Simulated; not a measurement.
# Liquid BaF2 (96 atoms) by DFT dynamics, part 2 of 2

Wanted: pair distributions and atomic motion in BaF2 (96 atoms) at high temperature.

Kohn-Sham DFT, PBE, PAW (set soft_2), plane waves.

The cell: 32 Ba and 64 F. The Brillouin zone is sampled at Γ only, in a cell whose shortest periodic width is 13 Å. The levels lack spin–orbit coupling.

So far, density (g/cm³): step 6 (local order late in the run) 4.08.

## 7. Single point at the last frame

The last frame is solved again with fuller output, to read the electronic structure of a thermally displaced geometry.

File input.yaml:

```yaml
crystal:
  lattice:
    - [13.1718, 0.0, 0.0]
    - [0.0, 13.1718, 0.0]
    - [0.0, 0.0, 13.1718]
  atoms:
    - { symbol: Ba, position: [0.63892, 0.00772, 0.13668] }
    - { symbol: Ba, position: [0.44514, 0.19891, 0.27473] }
    - { symbol: Ba, position: [0.39579, 0.85687, 0.98236] }
    - { symbol: Ba, position: [0.7879, 0.82266, 0.3755] }
    [... 86 atom lines left out ...]
    - { symbol: F, position: [0.24535, 0.51568, 0.27721] }
    - { symbol: F, position: [0.06983, 0.1061, 0.00321] }
    - { symbol: F, position: [0.38354, 0.23965, 0.03943] }
    - { symbol: F, position: [0.2348, 0.54463, 0.75076] }
    - { symbol: F, position: [0.60251, 0.75674, 0.92095] }
    - { symbol: F, position: [0.06217, 0.14352, 0.29843] }
kpoints:
  mp_grid: { grid: [1, 1, 1] }
hamiltonian:
  xc: pbe
scf:
  occupations: { method: fermi_dirac, width: 0.146 }
output:
  forces: true
  stress: true
  populations: intrinsic
  dos:
    method: { smearing: { sigma: 0.15 } }
    de: 0.1
    projected: { site_lists: { Ba: [Ba], F: [F] } }
  eigenvalues: true
  write_density: true
  write_potential: true
  volumetric_format: npy
```

Launch:

```bash
$ dft run input.yaml --threads 32 --pin off --max-ram 143360MiB --backend cuda --events-out ev --progress --plain --runs-dir out
```

The job ended after 2.4 s (1 × NVIDIA GB200 with 32 threads of Arm Neoverse V2, shared host; peak memory 1.4 GiB).

That memory is the host's; the program planned up to 5.8 GiB on the GPU.

The program notes that the exchange-correlation potential is rough where the density is thin.

The run gave:

| Item | Value |
| --- | --- |
| free energy | -242278.9440 eV |
| free energy per atom | -2523.7390 eV/atom |
| SCF cycles | 9 |
| pressure | 1.053 GPa |
| r.m.s. force component | 0.9306 eV/Å |
| longest force | 5.033 eV/Å |
| Fermi energy | 5.291 eV |
| gap (highest filled to lowest empty level) | 3.532 eV |

Neighbours are counted within 3.62 Å (F-Ba), the cutoffs taken from the dynamics.

Length of the force by element and coordination:

| element | coordination | atoms | mean length of the force (eV/Å) | spread | least | most |
| --- | --- | --- | --- | --- | --- | --- |
| Ba | all | 32 | 1.80 | 0.835 | 0.461 | 3.80 |
| Ba | 5 | 3 | 2.42 | 0.989 | 1.11 | 3.50 |
| Ba | 6 | 8 | 1.53 | 0.643 | 0.701 | 2.55 |
| Ba | 7 | 13 | 1.70 | 0.685 | 0.461 | 2.93 |
| Ba | 8 | 7 | 2.07 | 1.04 | 0.724 | 3.80 |
| Ba | 9 | 1 | 1.52 | - | 1.52 | 1.52 |
| F | all | 64 | 1.12 | 0.818 | 0.0415 | 5.03 |
| F | 2 | 4 | 1.23 | 0.157 | 1.02 | 1.43 |
| F | 3 | 32 | 1.04 | 0.688 | 0.252 | 3.49 |
| F | 4 | 25 | 1.23 | 1.03 | 0.0415 | 5.03 |
| F | 5 | 3 | 1.00 | 0.273 | 0.658 | 1.32 |

Intrinsic-atomic-orbital charges by element and coordination:

| element | coordination | atoms | mean charge (e) | spread | least | most |
| --- | --- | --- | --- | --- | --- | --- |
| Ba | all | 32 | 1.82 | 0.0107 | 1.80 | 1.85 |
| Ba | 5 | 3 | 1.84 | - | 1.84 | 1.85 |
| Ba | 6 | 8 | 1.82 | - | 1.82 | 1.84 |
| Ba | 7 | 13 | 1.82 | - | 1.80 | 1.83 |
| Ba | 8 | 7 | 1.81 | - | 1.81 | 1.82 |
| Ba | 9 | 1 | 1.80 | - | 1.80 | 1.80 |
| F | all | 64 | -0.910 | 0.0095 | -0.933 | -0.890 |
| F | 2 | 4 | -0.926 | - | -0.933 | -0.922 |
| F | 3 | 32 | -0.912 | - | -0.930 | -0.894 |
| F | 4 | 25 | -0.905 | - | -0.918 | -0.890 |
| F | 5 | 3 | -0.898 | - | -0.905 | -0.893 |

Density of states as counts of states in windows of 1 eV (from the Fermi level), total and some projections:

| from (eV) | to (eV) | total | F p | Ba p |
| --- | --- | --- | --- | --- |
| -18 | -14 | 0.0 | 0.0 | 0.0 |
| -14 | -13 | 19.5 | 0.7 | 18.6 |
| -13 | -12 | 124.1 | 5.8 | 116.8 |
| -12 | -11 | 47.2 | 2.2 | 44.0 |
| -11 | -10 | 1.1 | 0.1 | 1.0 |
| -10 | -7 | 0.0 | 0.0 | 0.0 |
| -7 | -6 | 2.8 | 2.5 | 0.1 |
| -6 | -5 | 68.9 | 64.7 | 1.4 |
| -5 | -4 | 135.3 | 127.7 | 3.3 |
| -4 | -3 | 136.5 | 129.4 | 3.4 |
| -3 | -2 | 34.8 | 33.5 | 0.4 |
| -2 | -1 | 5.8 | 5.6 | 0.1 |
| -1 | 1 | 0.0 | 0.0 | 0.0 |
| 1 | 2 | 2.0 | 0.0 | 0.0 |
| 2 | 3 | 19.9 | 0.8 | 0.2 |
| 3 | 4 | 52.4 | 1.4 | 0.2 |

Between -26 and -18 eV lie 128 more states.

The stored curve holds about 704 of the 768 electrons; the rest, give or take the few that broadening carries across the Fermi level, lie in deeper levels below its range.

Not all projections were asked for or kept, so they needn't add up to the total.

The levels nearest the highest filled one (over half full), pooled over k-points and spins:

| level less the highest filled one (eV) | occupation |
| --- | --- |
| -0.365 | 2 |
| -0.244 | 2 |
| -0.153 | 2 |
| -0.101 | 2 |
| -0.0147 | 2 |
| 0 | 2 |
| 3.53 | 0 |
| 4.15 | 0 |
| 4.24 | 0 |
| 4.45 | 0 |
| 4.48 | 0 |
| 4.52 | 0 |

Mean intrinsic-atomic-orbital charges: Ba +1.82, F -0.91 e.

A closer look about Ba20, which has 5 bonded neighbours where the commonest count for Ba is 7: 13 atoms, nearest first, numbered in the order of the input, with positions taken from that point.

| atom | x | y | z | distance (Å) | bonds | intrinsic-atomic-orbital charge (e) | Fx | Fy | Fz (eV/Å) |
| --- | --- | --- | --- | --- | --- | --- | --- | --- | --- |
| Ba20 | 0.00 | 0.00 | 0.00 | 0.00 | 5 | 1.84 | -0.37 | -1.64 | 2.02 |
| F59 | 0.53 | 1.26 | -1.73 | 2.20 | 3 | -0.93 | -0.04 | 1.35 | -1.43 |
| F81 | -1.35 | -2.09 | 0.32 | 2.51 | 4 | -0.90 | -0.64 | 0.25 | 0.01 |
| F70 | 1.47 | 1.01 | 1.84 | 2.56 | 3 | -0.90 | 0.62 | -0.10 | -0.01 |
| F67 | -2.27 | 0.85 | 0.84 | 2.57 | 3 | -0.91 | 0.20 | -0.66 | -0.29 |
| F61 | 0.58 | -2.63 | 1.90 | 3.29 | 4 | -0.92 | 0.68 | 4.23 | 2.63 |
| F54 | 3.67 | -0.03 | -0.40 | 3.69 | 3 | -0.91 | -0.06 | -0.19 | -0.59 |
| F56 | -1.64 | -1.00 | -3.19 | 3.73 | 3 | -0.89 | 0.98 | -0.10 | 0.17 |
| Ba4 | 2.90 | 1.43 | -2.45 | 4.06 | 6 | 1.83 | -0.18 | -0.35 | -0.68 |
| F60 | 2.30 | -1.33 | -3.09 | 4.08 | 3 | -0.90 | 0.41 | -0.15 | 0.61 |
| F34 | -1.23 | 3.70 | 1.46 | 4.16 | 4 | -0.92 | 1.79 | 0.73 | 0.89 |
| Ba30 | -4.08 | -1.09 | 0.05 | 4.22 | 7 | 1.81 | 0.58 | -0.30 | 0.36 |
| Ba12 | -3.19 | 3.06 | 0.67 | 4.47 | 5 | 1.84 | -3.36 | -0.26 | -0.96 |

The column of bonds counts only the pairs F-Ba within 3.62 Å; other neighbours, such as metal atoms beside each other in a compound, aren't counted, and periodic images can show an atom twice.

## 8. Functional HSE06

HSE06 mixes in a quarter of exact exchange at short range, which counters self-interaction, at a higher cost.

This step: Kohn-Sham DFT, HSE06, PAW (set soft_2), plane waves.

input.yaml, the sections that differ from step 7:

```yaml
hamiltonian:
  xc: hse06
output:
  forces: true
  stress: true
  populations: intrinsic
  dos:
    method: { smearing: { sigma: 0.1 } }
    de: 0.1
    projected: { site_lists: { Ba: [Ba], F: [F] } }
  eigenvalues: true
# crystal, kpoints, scf: as in step 7
```

It took 26 s on 1 × NVIDIA GB200 with 32 threads; peak memory 8.9 GiB; 6.2 min of CPU time.

That memory is the host's.

The program notes that the exchange threshold is loose for the stress.

Geometry and reference: those of the single point at the last frame.

Forces differ from those of the single point at the last frame by 46 meV/Å r.m.s., 4.9 % of their size; the pressure by -0.78 GPa and the gap by +1.7 eV.

The run gave:

```yaml
free_energy: -242422.2987 eV
free_energy_per_atom: -2525.2323 eV/atom
scf_cycles: 22
pressure: 0.2724 GPa
r_m_s_force_component: 0.9418 eV/Å
longest_force: 5.059 eV/Å
fermi_energy: 4.745 eV
spacing_of_highest_filled_and_lowest_empty_level: 5.255 eV
```

Length of the force by element and coordination:

| element | coordination | atoms | mean length of the force (eV/Å) | spread | least | most |
| --- | --- | --- | --- | --- | --- | --- |
| Ba | all | 32 | 1.83 | 0.839 | 0.456 | 3.77 |
| Ba | 5 | 3 | 2.44 | 0.985 | 1.14 | 3.52 |
| Ba | 6 | 8 | 1.55 | 0.623 | 0.704 | 2.47 |
| Ba | 7 | 13 | 1.74 | 0.712 | 0.456 | 2.96 |
| Ba | 8 | 7 | 2.11 | 1.03 | 0.731 | 3.77 |
| Ba | 9 | 1 | 1.53 | - | 1.53 | 1.53 |
| F | all | 64 | 1.14 | 0.810 | 0.0437 | 5.06 |
| F | 2 | 4 | 1.21 | 0.157 | 0.987 | 1.41 |
| F | 3 | 32 | 1.06 | 0.675 | 0.254 | 3.50 |
| F | 4 | 25 | 1.24 | 1.03 | 0.0437 | 5.06 |
| F | 5 | 3 | 1.03 | 0.233 | 0.723 | 1.29 |

Intrinsic-atomic-orbital charges by element and coordination:

| element | coordination | atoms | mean charge (e) | spread | least | most |
| --- | --- | --- | --- | --- | --- | --- |
| Ba | all | 32 | 1.84 | 0.0099 | 1.81 | 1.86 |
| Ba | 5 | 3 | 1.85 | - | 1.85 | 1.86 |
| Ba | 6 | 8 | 1.84 | - | 1.83 | 1.85 |
| Ba | 7 | 13 | 1.83 | - | 1.81 | 1.85 |
| Ba | 8 | 7 | 1.83 | - | 1.82 | 1.84 |
| Ba | 9 | 1 | 1.82 | - | 1.82 | 1.82 |
| F | all | 64 | -0.918 | 0.008 | -0.938 | -0.901 |
| F | 2 | 4 | -0.932 | - | -0.938 | -0.929 |
| F | 3 | 32 | -0.920 | - | -0.935 | -0.908 |
| F | 4 | 25 | -0.914 | - | -0.924 | -0.901 |
| F | 5 | 3 | -0.908 | - | -0.913 | -0.903 |

Density of states as counts of states in windows of 1 eV (from the Fermi level), total and some projections:

| from (eV) | to (eV) | total | F p | Ba s | Ba p |
| --- | --- | --- | --- | --- | --- |
| -18 | -15 | 0.0 | 0.0 | 0.0 | 0.0 |
| -15 | -14 | 12.5 | 0.6 | 0.0 | 11.8 |
| -14 | -13 | 119.1 | 6.8 | 0.3 | 110.9 |
| -13 | -12 | 57.0 | 2.8 | 0.1 | 53.2 |
| -12 | -11 | 3.6 | 0.2 | 0.0 | 3.3 |
| -11 | -8 | 0.0 | 0.0 | 0.0 | 0.0 |
| -8 | -7 | 4.3 | 4.0 | 0.1 | 0.1 |
| -7 | -6 | 70.5 | 66.4 | 0.9 | 1.6 |
| -6 | -5 | 126.1 | 118.9 | 1.2 | 3.6 |
| -5 | -4 | 136.7 | 129.3 | 0.9 | 4.2 |
| -4 | -3 | 36.6 | 35.3 | 0.2 | 0.5 |
| -3 | -2 | 9.9 | 9.5 | 0.1 | 0.2 |
| -2 | 2 | 0.0 | 0.0 | 0.0 | 0.0 |
| 2 | 3 | 2.1 | 0.0 | 1.6 | 0.0 |
| 3 | 4 | 23.5 | 0.7 | 10.0 | 0.2 |
| 4 | 5 | 49.2 | 1.0 | 10.7 | 0.2 |

Between -26 and -18 eV lie 102 more states.

The stored curve holds about 679 of the 768 electrons; the rest, give or take the few that broadening carries across the Fermi level, lie in deeper levels below its range.

Not all projections were asked for or kept, so they needn't add up to the total.

The levels nearest the highest filled one (over half full), pooled over k-points and spins:

| level less the highest filled one (eV) | occupation |
| --- | --- |
| -0.321 | 2 |
| -0.201 | 2 |
| -0.120 | 2 |
| -0.0841 | 2 |
| -0.0164 | 2 |
| 0 | 2 |
| 5.25 | 0 |
| 5.89 | 0 |
| 5.96 | 0 |
| 6.19 | 0 |
| 6.24 | 0 |
| 6.26 | 0 |

## 9. Summary of results

| Item | Value |
| --- | --- |
| mean temperature, second half (liquid at 1700 K) | 1714 K |
| temperature swing, second half (liquid at 1700 K) | 157.2 K |
| mean pressure, second half (liquid at 1700 K) | 1.147 GPa |
| slope of the conserved energy against time, by least squares (liquid at 1700 K) | 0.0001 meV/atom/ps |
| free energy per atom | -2523.7390 eV/atom |
| pressure | 1.053 GPa |
| r.m.s. force component | 0.9306 eV/Å |
| gap (highest filled to lowest empty level) | 3.532 eV |
| wall time of the 6 DFT runs | 22 min |

In words: Melting at 2550 K: by the end of the lags followed (0.48 ps), the least mobile element has a mean square displacement of 2.0 Å², too little over such short lags to show that the memory of the start is lost. Liquid at 1700 K: by the end of the lags followed (2.18 ps), the least mobile element has a mean square displacement of 4.6 Å², still rising in step with time, as in a fluid. Liquid at 1700 K: the slope of the later half of the mean square displacement gives diffusion coefficients of about 3.0e-5 cm²/s (Ba) and 1.3e-4 cm²/s (F); over so short a run these are rough. Liquid at 1700 K: counting bonds as in the table, 41 % of Ba atoms have 7 and 50 % of F atoms have 3 bonded neighbours. Between filled and empty levels lie 3.53 eV (at Γ alone); a semilocal functional tends to put such gaps too low. In a disordered cell it changes from sample to sample and from frame to frame. HSE06 at the same geometry puts the gap at 5.25 eV, a change of +1.72 eV.

Caveats: At the set density the liquid holds a mean pressure of 1.1 GPa, so this isn't the functional's own density for the liquid at that temperature. The pressure of a single frame lacks the kinetic term, about 0.99 GPa here.

[Logs are printed without paths, hosts, clocks, repeated set-up lines and the standing remarks that a program may print on its own settings, such as how far it seeks lower states.]

[Hosts, paths, dates, database ids (printed as entryN), source tags and the programs' standing remarks are cut or masked in the printed files.]
